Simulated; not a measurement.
# H on Pt(111): change of the work function

How does H on the hcp site change the work function of Pt(111) as the layer fills?

Method: plane-wave DFT, PBE, built-in PAW, in the first sound run; inputs show where later runs differ.

## (1) The starting structure

The cell holds 4 atoms: 4 Pt. Cell: a = 2.772 Å, b = 2.772 Å, c = 24.790 Å, α = 90.0°, β = 90.0°, γ = 60.0°. Vacuum lies along c.

## (2) The clean slab

The bare slab comes first, as the zero from which every change is counted. The two lowest layers are held at bulk places and the upper ones relax. The dipole correction removes the false field that a one-sided slab makes across the periodic vacuum, so each face gets a flat vacuum level of its own.

input.yaml

```yaml
crystal:
  lattice:
    - [2.7718585823, 0.0, 0.0]
    - [1.3859292911, 2.4004999479, 0.0]
    - [0.0, 0.0, 24.7896391657]
  atoms:
    - { symbol: Pt, position: [0.0, 0.0, 0.3630549013] }
    - { symbol: Pt, position: [0.3333333333, 0.3333333333, 0.4543516338] }
    - { symbol: Pt, position: [0.6666666667, 0.6666666667, 0.5456483662] }
    - { symbol: Pt, position: [0.0, 0.0, 0.6369450987] }
kpoints:
  mp_grid: { grid: [12, 12, 1] }
hamiltonian:
  xc: pbe
scf:
  occupations: { method: fermi_dirac, width: 0.1 }
  convergence: { dr2_threshold: 1.0e-08 }
efield:
  axis: 3
  dipole_correction: true
  ramp_position: 0.97
  ramp_width: 0.06
relax:
  f_tol: 0.02
  max_steps: 60
  constraints: [{ sites: [0, 1] }]
output:
  write_potential: true
  write_density: true
  volumetric_format: npy
```

The run is started by

```sh
$ dft run input.yaml --threads 4 --pin off --max-ram 12288MiB --backend cpu --events-out ev --progress --plain --runs-dir out
```

Numbers of over 12 decimals in the logs are rounded to 6 here.

The program printed:

```text
Engine: dft, aarch64-unknown-linux-gnu
Pseudopotentials: kind: paw
Pseudopotential: Pt, paw, valence charge 18, recommended cutoff 420 eV (normal), Pt.paw
Functional definition: PBE
  parameter kappa = 0.804
  parameter beta = 0.066725
  exchange = pbe_x(kappa = kappa, mu = beta*pi^2/3)
  correlation = pbe_c(beta = beta)
Crystal: 4 atoms, lattice volume = 164.946 Å³
Basis set: ecut = 420 eV, 3263 PW (Γ), exchange–correlation on 40×40×360 points (8 copies of the dense FFT grid, shifted against one another)
Bands: 44, of which v1, the nominal top of the filled ones, is band 36 counted from 1 (35 counted from 0)
Symmetry: 6 space group operations
k-points: 19 of 144 (time reversal used)
Non-local potential: Pt, projectors of the file, l = 0: 3, l = 1: 2, l = 2: 2, l = 3: 1
PAW form: soft (Blöchl's): semilocal exchange-correlation on the pseudo side does not see the compensation charge
PAW one-centre angular grid: Pt, 590 points (default); XC on 64 Gauss nodes
Initial density: superposition of atomic densities (neutral atoms: chi_scale 0, normalization atom), corrected by the library's trained network
Initial wavefunctions: pseudopotential atomic-orbital guess
Functional: x = pbe(κ = 0.804, μ = 0.219515), c = pbe(β = 0.066725)
SCF iter   1: F=—  HF=-50090.991717 eV  |F-HF|=—  |Δ(HF+E_count)|=         —  Δρ=5.75e-3  dr2=3.09e-1  ethr=1.77e-3  p=-0.000 e·Å  D=-7.16e-15 V/Å  ΔV_dip=0.00 eV  dr2_dipole=3.81e-7  V_vac-E_F(+/−)=5.23/5.23 eV  ⟨swp⟩=8.8  Hψ=3876  notcnv=0  defer=3
efield: sawtooth ramp at fractional position 0.9700 (set: `efield.ramp_position`, or a place that a band, a saddle search or an elastic batch's reference lends), width 0.0600; the density the first Hamiltonian is built on has a dipole p = -0.000 e·Å; the dipole correction subtracts the counter field D = -7.16e-15 V/Å, which shifts the + side's vacuum level by +0.00 eV against the − side's; the planar-averaged density in the ramp window peaks in size at 7.4e-6 e/Å³
preconditioner: auto → LDOS  [metal: Δε(μ)=0.021 eV  Ē_g=7.789 eV  σ=0.100 eV  W_gap=0.05  n_scr=18 (ndim 8)  ℏωp=18.3 eV  f_vac=0.582  D(μ)=6.47/eV (n_scr^D=38)  β→1.0]
SCF iter   2: F=—  HF=-50090.990102 eV  |F-HF|=—  |Δ(HF+E_count)|=   1.61e-3  Δρ=3.29e-3  dr2=3.42e-2  ethr=4.29e-4  p=-0.000 e·Å  D=-9.35e-6 V/Å  ΔV_dip=0.00 eV  dr2_dipole=9.91e-8  V_vac-E_F(+/−)=5.71/5.71 eV  ⟨swp⟩=2.5  Hψ=1067  notcnv=0  defer=17
SCF iter   3: F=—  HF=-50090.987444 eV  |F-HF|=—  |Δ(HF+E_count)|=   2.66e-3  Δρ=1.41e-3  dr2=2.98e-2  ethr=4.75e-5  p=0.000 e·Å  D=7.75e-6 V/Å  ΔV_dip=-0.00 eV  dr2_dipole=2.74e-8  V_vac-E_F(+/−)=5.60/5.60 eV  ⟨swp⟩=2.6  Hψ=1528  notcnv=0  defer=17
SCF iter   4: F=—  HF=-50090.985222 eV  |F-HF|=—  |Δ(HF+E_count)|=   2.22e-3  Δρ=6.04e-4  dr2=1.66e-3  ethr=4.14e-5  p=-0.000 e·Å  D=-5.42e-7 V/Å  ΔV_dip=0.00 eV  dr2_dipole=9.16e-11  V_vac-E_F(+/−)=5.69/5.69 eV  ⟨swp⟩=2.1  Hψ=1183  notcnv=0  defer=17
SCF iter   5: F=—  HF=-50090.985125 eV  |F-HF|=—  |Δ(HF+E_count)|=   9.70e-5  Δρ=2.71e-4  dr2=8.45e-5  ethr=2.30e-6  p=-0.000 e·Å  D=-3.90e-7 V/Å  ΔV_dip=0.00 eV  dr2_dipole=9.10e-10  V_vac-E_F(+/−)=5.68/5.68 eV  ⟨swp⟩=2.7  Hψ=1289  notcnv=0  defer=17
SCF iter   6: F=—  HF=-50090.985171 eV  |F-HF|=—  |Δ(HF+E_count)|=   4.56e-5  Δρ=4.16e-5  dr2=6.87e-6  ethr=1.17e-7  p=-0.000 e·Å  D=-3.58e-7 V/Å  ΔV_dip=0.00 eV  dr2_dipole=4.46e-10  V_vac-E_F(+/−)=5.66/5.66 eV  ⟨swp⟩=2.3  Hψ=1289  notcnv=0  defer=17
SCF iter   7: F=—  HF=-50090.985173 eV  |F-HF|=—  |Δ(HF+E_count)|=   1.85e-6  Δρ=1.19e-5  dr2=1.38e-7  ethr=9.54e-9  p=-0.000 e·Å  D=-5.42e-8 V/Å  ΔV_dip=0.00 eV  dr2_dipole=9.52e-11  V_vac-E_F(+/−)=5.66/5.66 eV  ⟨swp⟩=2.1  Hψ=1237  notcnv=0  defer=15
SCF iter   8: F=-50090.985173 eV  HF=-50090.985173 eV  |F-HF|=5.49e-8  |Δ(HF+E_count)|=   2.85e-7  Δρ=3.95e-6  dr2=8.81e-9  ethr=1.39e-11  p=-0.000 e·Å  D=-3.69e-9 V/Å  ΔV_dip=0.00 eV  dr2_dipole=1.60e-11  V_vac-E_F(+/−)=5.66/5.66 eV  ⟨swp⟩=8.6  Hψ=6861  notcnv=0
SCF 1 converged in 8 iterations: F = -50090.985173 eV  dr2 = 8.81e-9
  greatest PAW one-centre occupation: 1.000 electrons in one spin orbital (limit 2), on the Pt atom at site 2 (counted from 0), in its partial waves of l = 0
relax step   1: F+E_penalty+E_count = -50090.98517332 eV  Δ(F+E_penalty+E_count) = +0.000e0 eV  max|allowed force component| = 4.882e-1 eV/Å  Δτ_max = 0.0000 Å  (8 SCF iters, accepted)
Initial density: handed on by an earlier stage of this run
Initial wavefunctions: those handed on with the density
iter 1 solved again at ethr=6.41e-4 eV; its pass at ethr=3.10e-3 eV (dr2=4.62e-1 eV) is discarded
SCF iter   1: F=—  HF=-50091.029097 eV  |F-HF|=—  |Δ(HF+E_count)|=         —  Δρ=1.16e-2  dr2=4.80e-1  ethr=6.41e-4  p=0.000 e·Å  D=2.66e-7 V/Å  ΔV_dip=-0.00 eV  dr2_dipole=1.45e-1  V_vac-E_F(+/−)=5.71/5.71 eV  ⟨swp⟩=1.3  Hψ=3370  notcnv=0  defer=8
efield: sawtooth ramp at fractional position 0.9700 (set: `efield.ramp_position`, or a place that a band, a saddle search or an elastic batch's reference lends), width 0.0600; the density the first Hamiltonian is built on has a dipole p = 0.000 e·Å; the dipole correction subtracts the counter field D = 2.66e-7 V/Å, which shifts the + side's vacuum level by -0.00 eV against the − side's; the planar-averaged density in the ramp window peaks in size at 3.0e-6 e/Å³
preconditioner: auto → LDOS  [metal: Δε(μ)=0.019 eV  Ē_g=7.721 eV  σ=0.100 eV  W_gap=0.05  n_scr=18 (ndim 8)  ℏωp=18.3 eV  f_vac=0.575  D(μ)=6.64/eV (n_scr^D=50)  β→1.0]
SCF iter   2: F=—  HF=-50091.023852 eV  |F-HF|=—  |Δ(HF+E_count)|=   5.24e-3  Δρ=5.67e-3  dr2=1.45e-1  ethr=6.41e-4  p=0.004 e·Å  D=4.87e-3 V/Å  ΔV_dip=-0.12 eV  dr2_dipole=2.41e-2  V_vac-E_F(+/−)=5.55/5.67 eV  ⟨swp⟩=2.2  Hψ=1413  notcnv=0  defer=8
SCF iter   3: F=—  HF=-50091.004026 eV  |F-HF|=—  |Δ(HF+E_count)|=   1.98e-2  Δρ=2.86e-3  dr2=4.20e-2  ethr=2.02e-4  p=-0.007 e·Å  D=-7.20e-3 V/Å  ΔV_dip=0.18 eV  dr2_dipole=8.42e-5  V_vac-E_F(+/−)=5.86/5.68 eV  ⟨swp⟩=2.5  Hψ=1442  notcnv=0  defer=8
SCF iter   4: F=—  HF=-50090.997103 eV  |F-HF|=—  |Δ(HF+E_count)|=   6.92e-3  Δρ=9.64e-4  dr2=2.01e-3  ethr=5.84e-5  p=-0.003 e·Å  D=-3.38e-3 V/Å  ΔV_dip=0.08 eV  dr2_dipole=4.64e-5  V_vac-E_F(+/−)=5.76/5.68 eV  ⟨swp⟩=2.2  Hψ=1278  notcnv=0  defer=9
SCF iter   5: F=—  HF=-50090.996566 eV  |F-HF|=—  |Δ(HF+E_count)|=   5.37e-4  Δρ=2.91e-4  dr2=3.62e-4  ethr=2.79e-6  p=-0.003 e·Å  D=-2.80e-3 V/Å  ΔV_dip=0.07 eV  dr2_dipole=2.93e-5  V_vac-E_F(+/−)=5.74/5.68 eV  ⟨swp⟩=2.4  Hψ=1502  notcnv=0  defer=14
[...]
SCF iter   5: F=—  HF=-50091.007567 eV  |F-HF|=—  |Δ(HF+E_count)|=   1.08e-4  Δρ=1.80e-4  dr2=2.14e-4  ethr=1.16e-6  p=-0.001 e·Å  D=-7.97e-4 V/Å  ΔV_dip=0.02 eV  dr2_dipole=3.83e-6  V_vac-E_F(+/−)=5.69/5.67 eV  ⟨swp⟩=3.1  Hψ=1402  notcnv=0  defer=18
SCF iter   6: F=—  HF=-50091.007565 eV  |F-HF|=—  |Δ(HF+E_count)|=   1.81e-6  Δρ=9.20e-5  dr2=5.87e-5  ethr=2.97e-7  p=-0.001 e·Å  D=-1.00e-3 V/Å  ΔV_dip=0.02 eV  dr2_dipole=6.27e-8  V_vac-E_F(+/−)=5.70/5.67 eV  ⟨swp⟩=1.1  Hψ=836  notcnv=0  defer=18
SCF iter   7: F=—  HF=-50091.007553 eV  |F-HF|=—  |Δ(HF+E_count)|=   1.18e-5  Δρ=3.49e-5  dr2=1.06e-5  ethr=8.15e-8  p=-0.001 e·Å  D=-1.10e-3 V/Å  ΔV_dip=0.03 eV  dr2_dipole=8.90e-8  V_vac-E_F(+/−)=5.70/5.67 eV  ⟨swp⟩=1.2  Hψ=849  notcnv=0  defer=18
SCF iter   8: F=—  HF=-50091.007547 eV  |F-HF|=—  |Δ(HF+E_count)|=   6.41e-6  Δρ=1.21e-5  dr2=9.31e-7  ethr=1.47e-8  p=-0.001 e·Å  D=-1.07e-3 V/Å  ΔV_dip=0.03 eV  dr2_dipole=4.31e-9  V_vac-E_F(+/−)=5.70/5.67 eV  ⟨swp⟩=1.3  Hψ=862  notcnv=0  defer=18
SCF iter   9: F=—  HF=-50091.007565 eV  |F-HF|=—  |Δ(HF+E_count)|=   1.86e-5  Δρ=4.45e-6  dr2=4.79e-8  ethr=1.29e-9  p=-0.001 e·Å  D=-1.05e-3 V/Å  ΔV_dip=0.03 eV  dr2_dipole=1.77e-11  V_vac-E_F(+/−)=5.70/5.67 eV  ⟨swp⟩=2.0  Hψ=1206  notcnv=0  defer=17
SCF iter  10: F=-50091.007565 eV  HF=-50091.007565 eV  |F-HF|=8.49e-9  |Δ(HF+E_count)|=   3.09e-8  Δρ=1.25e-6  dr2=6.34e-9  ethr=1.39e-11  p=-0.001 e·Å  D=-1.05e-3 V/Å  ΔV_dip=0.03 eV  dr2_dipole=6.37e-10  V_vac-E_F(+/−)=5.70/5.67 eV  ⟨swp⟩=10.8  Hψ=6133  notcnv=0
SCF 3 converged in 10 iterations: F = -50091.007565 eV  dr2 = 6.34e-9
relax step   3: F+E_penalty+E_count = -50091.00756550 eV  Δ(F+E_penalty+E_count) = -1.103e-2 eV  max|allowed force component| = 7.115e-2 eV/Å  Δτ_max = 0.0918 Å  (10 SCF iters, accepted)
SCF iter   1: F=—  HF=-50091.008192 eV  |F-HF|=—  |Δ(HF+E_count)|=         —  Δρ=8.74e-4  dr2=5.06e-3  ethr=8.17e-5  p=-0.001 e·Å  D=-1.05e-3 V/Å  ΔV_dip=0.03 eV  dr2_dipole=1.69e-3  V_vac-E_F(+/−)=5.70/5.68 eV  ⟨swp⟩=2.1  Hψ=1462  notcnv=0  defer=18
efield: sawtooth ramp at fractional position 0.9700 (set: `efield.ramp_position`, or a place that a band, a saddle search or an elastic batch's reference lends), width 0.0600; the density the first Hamiltonian is built on has a dipole p = -0.001 e·Å; the dipole correction subtracts the counter field D = -1.05e-3 V/Å, which shifts the + side's vacuum level by +0.03 eV against the − side's; the planar-averaged density in the ramp window peaks in size at 2.0e-6 e/Å³
preconditioner: auto → LDOS  [metal: Δε(μ)=0.023 eV  Ē_g=7.759 eV  σ=0.100 eV  W_gap=0.06  n_scr=18 (ndim 8)  ℏωp=18.3 eV  f_vac=0.578  D(μ)=6.69/eV (n_scr^D=50)  β→1.0]
SCF iter   2: F=—  HF=-50091.008116 eV  |F-HF|=—  |Δ(HF+E_count)|=   7.63e-5  Δρ=3.88e-4  dr2=1.13e-3  ethr=7.03e-6  p=-0.001 e·Å  D=-6.34e-4 V/Å  ΔV_dip=0.02 eV  dr2_dipole=3.13e-4  V_vac-E_F(+/−)=5.69/5.67 eV  ⟨swp⟩=2.1  Hψ=1263  notcnv=0  defer=18
SCF iter   3: F=—  HF=-50091.008027 eV  |F-HF|=—  |Δ(HF+E_count)|=   8.81e-5  Δρ=2.54e-4  dr2=3.19e-4  ethr=1.57e-6  p=-0.002 e·Å  D=-1.78e-3 V/Å  ΔV_dip=0.04 eV  dr2_dipole=1.14e-6  V_vac-E_F(+/−)=5.72/5.67 eV  ⟨swp⟩=2.1  Hψ=1334  notcnv=0  defer=18
SCF iter   4: F=—  HF=-50091.007979 eV  |F-HF|=—  |Δ(HF+E_count)|=   4.87e-5  Δρ=5.52e-5  dr2=1.73e-5  ethr=4.43e-7  p=-0.001 e·Å  D=-1.25e-3 V/Å  ΔV_dip=0.03 eV  dr2_dipole=8.32e-7  V_vac-E_F(+/−)=5.70/5.67 eV  ⟨swp⟩=2.6  Hψ=1384  notcnv=0  defer=18
SCF iter   5: F=—  HF=-50091.007980 eV  |F-HF|=—  |Δ(HF+E_count)|=   1.25e-6  Δρ=2.60e-5  dr2=4.55e-6  ethr=2.40e-8  p=-0.001 e·Å  D=-1.28e-3 V/Å  ΔV_dip=0.03 eV  dr2_dipole=1.21e-7  V_vac-E_F(+/−)=5.70/5.67 eV  ⟨swp⟩=2.7  Hψ=1356  notcnv=0  defer=18
SCF iter   6: F=—  HF=-50091.007983 eV  |F-HF|=—  |Δ(HF+E_count)|=   2.75e-6  Δρ=1.36e-5  dr2=1.32e-6  ethr=6.32e-9  p=-0.001 e·Å  D=-1.27e-3 V/Å  ΔV_dip=0.03 eV  dr2_dipole=2.79e-9  V_vac-E_F(+/−)=5.70/5.67 eV  ⟨swp⟩=1.2  Hψ=826  notcnv=0  defer=18
SCF iter   7: F=—  HF=-50091.007983 eV  |F-HF|=—  |Δ(HF+E_count)|=   1.03e-7  Δρ=5.23e-6  dr2=2.30e-7  ethr=1.84e-9  p=-0.001 e·Å  D=-1.26e-3 V/Å  ΔV_dip=0.03 eV  dr2_dipole=3.75e-9  V_vac-E_F(+/−)=5.70/5.67 eV  ⟨swp⟩=1.2  Hψ=830  notcnv=0  defer=18
SCF iter   8: F=—  HF=-50091.007983 eV  |F-HF|=—  |Δ(HF+E_count)|=   2.13e-8  Δρ=1.98e-6  dr2=1.77e-8  ethr=3.19e-10  p=-0.001 e·Å  D=-1.27e-3 V/Å  ΔV_dip=0.03 eV  dr2_dipole=2.49e-10  V_vac-E_F(+/−)=5.70/5.67 eV  ⟨swp⟩=1.3  Hψ=909  notcnv=0  defer=18
SCF iter   9: F=-50091.007983 eV  HF=-50091.007983 eV  |F-HF|=3.28e-9  |Δ(HF+E_count)|=   1.65e-8  Δρ=5.76e-7  dr2=7.83e-10  ethr=1.39e-11  p=-0.001 e·Å  D=-1.27e-3 V/Å  ΔV_dip=0.03 eV  dr2_dipole=4.15e-12  V_vac-E_F(+/−)=5.70/5.67 eV  ⟨swp⟩=9.9  Hψ=5738  notcnv=0
SCF 4 converged in 9 iterations: F = -50091.007983 eV  dr2 = 7.83e-10
relax step   4: F+E_penalty+E_count = -50091.00798290 eV  Δ(F+E_penalty+E_count) = -4.174e-4 eV  max|allowed force component| = 3.487e-4 eV/Å  Δτ_max = 0.0131 Å  (9 SCF iters, accepted)
NSCF: frozen V_eff on 19 k-points
the band table was solved once a step of the walk had ended and its energy, with any forces and stress, was formed, with the checks that follow a solve (4584 applications of the Hamiltonian). They found nothing against the state; the energy, forces and stress were not computed again (output.eigenvalues in the input reference)
SCF converged after 9 iterations
Free energy (F): -50091.007983 eV
Harris-Foulkes:  -50091.007983 eV  (|F-HF|=3.28e-9)
Internal energy: -50090.790083 eV  (E = F + TS)
E sigma→0 (E₀):  -50090.899033 eV
Entropy (-TS):   -0.217900 eV (-54.475 meV/atom)
Fermi energy:    4.900471 eV
Dipole field:    D = -0.001269 V/Å  (p = -0.001156 e·Å, saw-weighted, corrected)
Work function:   Φ+ = 5.7030 eV   Φ− = 5.6716 eV
Levels:          The Fermi level and band energies are counted from a zero that moves with the ramp; work functions are not
--- Per-component energies (eV) ---
  E_band       = -1818.910560
  E_kinetic    = 2546.761399
  E_local      = -123966.042925  (includes V_loc(G=0)·N_el)
  E_nonlocal   = 800.189997
  E_hartree    = 60581.101335
  E_xc         = -1044.614578
  E_vxc        = -1207.827318  (∫ρ·V_xc dr)
  E_paw        = -37816.082999  (= ΣΔE_a)
  E_vpaw       = -1154.195293  (= ΣTr[D̂ρ^β])
  E_aug_tail   = 0.000812  (compensation charges beyond the density's cutoff)
  E_efield     = 0.000001  (sawtooth field / dipole correction)
  E_vefield    = 0.003642  (∫n·V_field dr)
  E_ewald      = 48807.896875
  E_smearing   = -0.217900  (= −TS)
  E_closure    = -0.000000  (closes the sum)
  Σ components = -50091.007983   (vs F -50091.007983, Δ=0.00e0)
--- Forces (eV/Å), atoms counted from 1 ---
  atom   1  Pt    -0.00000000    -0.00000000    -0.48014120
  atom   2  Pt     0.00000000    -0.00000000     0.47992532
  atom   3  Pt    -0.00000000    -0.00000000     0.00034872
  atom   4  Pt     0.00000000     0.00000000    -0.00014185
  max |Σ_I F_I| component: 9.01e-6 eV/Å
--- Band table (eV; the first three rows and the last of 19) ---
  k-point 0: bands = [... 32 lower, 3.3721, 3.7295, 3.7295, 4.4538, 4.4538, 4.4677, 4.8736, 4.8736, ... 4 higher]
  k-point 1: bands = [... 32 lower, 3.2564, 3.5694, 3.7370, 3.8498, 4.2372, 4.4477, 4.8839, 5.4119, ... 4 higher]
  k-point 2: bands = [... 32 lower, 3.0456, 3.1540, 3.4980, 3.7132, 4.4250, 4.6025, 4.9064, 6.3631, ... 4 higher]
  k-point 18: bands = [... 32 lower, 4.2535, 4.5924, 4.6084, 4.6216, 9.8513, 9.8824, 9.8903, 10.6257, ... 4 higher]
--- Relaxed structure (4 steps of the walk, 4 accepted, 0 SCFs on fresh bases) ---
  F+E_penalty+E_count = -50091.00798290 eV   max|allowed force component| = 3.487e-4 eV/Å
  atoms:
    - { symbol: Pt, position: [0.0, 0.0, 0.363055] }
    - { symbol: Pt, position: [0.333333, 0.333333, 0.454352] }
    - { symbol: Pt, position: [0.666667, 0.666667, 0.547405] }
    - { symbol: Pt, position: [1.786073762132227e-18, -8.930368810661091e-19, 0.641619] }
```

Run time: 18 s. Hardware: 4 threads of Arm Neoverse V1, shared host; peak memory 0.48 GiB.

Relaxation path:

```csv
step,energy less that of the first step (eV),largest force component (eV/Å)
1,0.0000,0.4882
2,-0.0114,0.3306
3,-0.0224,0.0711
4,-0.0228,0.0003
```

The run keeps the 6 symmetry operations that it works with, so distortions that break them were not tested.

The atoms that moved most (Å):

```csv
atom,dx,dy,dz,length
Pt4,0.000,0.000,0.116,0.116
Pt3,0.000,0.000,0.044,0.044
```

This step gave:

- energy at zero smearing: -50090.8990 eV
- work function, upper face: 5.703 eV
- work function, lower face: 5.672 eV
- dipole along the normal: -0.001156 e·Å
- step between the vacuum levels: 0.03145 eV

Running mean over 2.263 Å of the planar mean; the ramp of the sawtooth is left out. The electron's electrostatic potential energy less the Fermi level by z:

```
z (Å)  electron's electrostatic potential energy less the Fermi level (eV)
  3.5                                                                 5.67
  4.0                                                                 5.67
  4.5                                                                 5.67
  5.0                                                                 5.67
  5.5                                                                 5.66
  6.0                                                                 5.61
  6.5                                                                 5.42
  7.0                                                                 4.60
  7.5                                                                 1.20
  8.0                                                                -4.97
  8.5                                                                -9.97
  9.0                                                                -11.6
  9.5                                                                -11.9
 10.0                                                                -12.1
 10.5                                                                -12.1
 11.0                                                                -12.2
 11.5                                                                -12.1
 12.0                                                                -11.8
 12.5                                                                -11.7
 13.0                                                                -11.9
 13.5                                                                -12.1
 14.0                                                                -11.8
 14.5                                                                -11.2
 15.0                                                                -11.2
 15.5                                                                -11.5
 16.0                                                                -11.3
 16.5                                                                -9.22
 17.0                                                                -3.69
 17.5                                                                 2.21
 18.0                                                                 4.90
 18.5                                                                 5.51
 19.0                                                                 5.66
 19.5                                                                 5.69
 20.0                                                                 5.70
 20.5                                                                 5.70
 21.0                                                                 5.70
 21.5                                                                 5.70
```

The relaxation took 4 steps and lowered the energy by 0.023 eV; the largest force on the free atoms ends at 3.5e-4 eV/Å.

The work function of the upper face is 5.70 eV.

(Part 1 of 5 ends here.)

[Logs are printed without paths, hosts, clocks, repeated set-up lines and the standing remarks that a program may print on its own settings, such as how far it seeks lower states.]

[Hosts, paths, dates, database ids (printed as entryN), source tags and the programs' standing remarks are cut or masked in the printed files.]

[Maps of the electrostatic potential energy from the program leave out the sawtooth potential of an applied field or a dipole correction, so their vacuum need not be flat; planar profiles and work functions include it.]
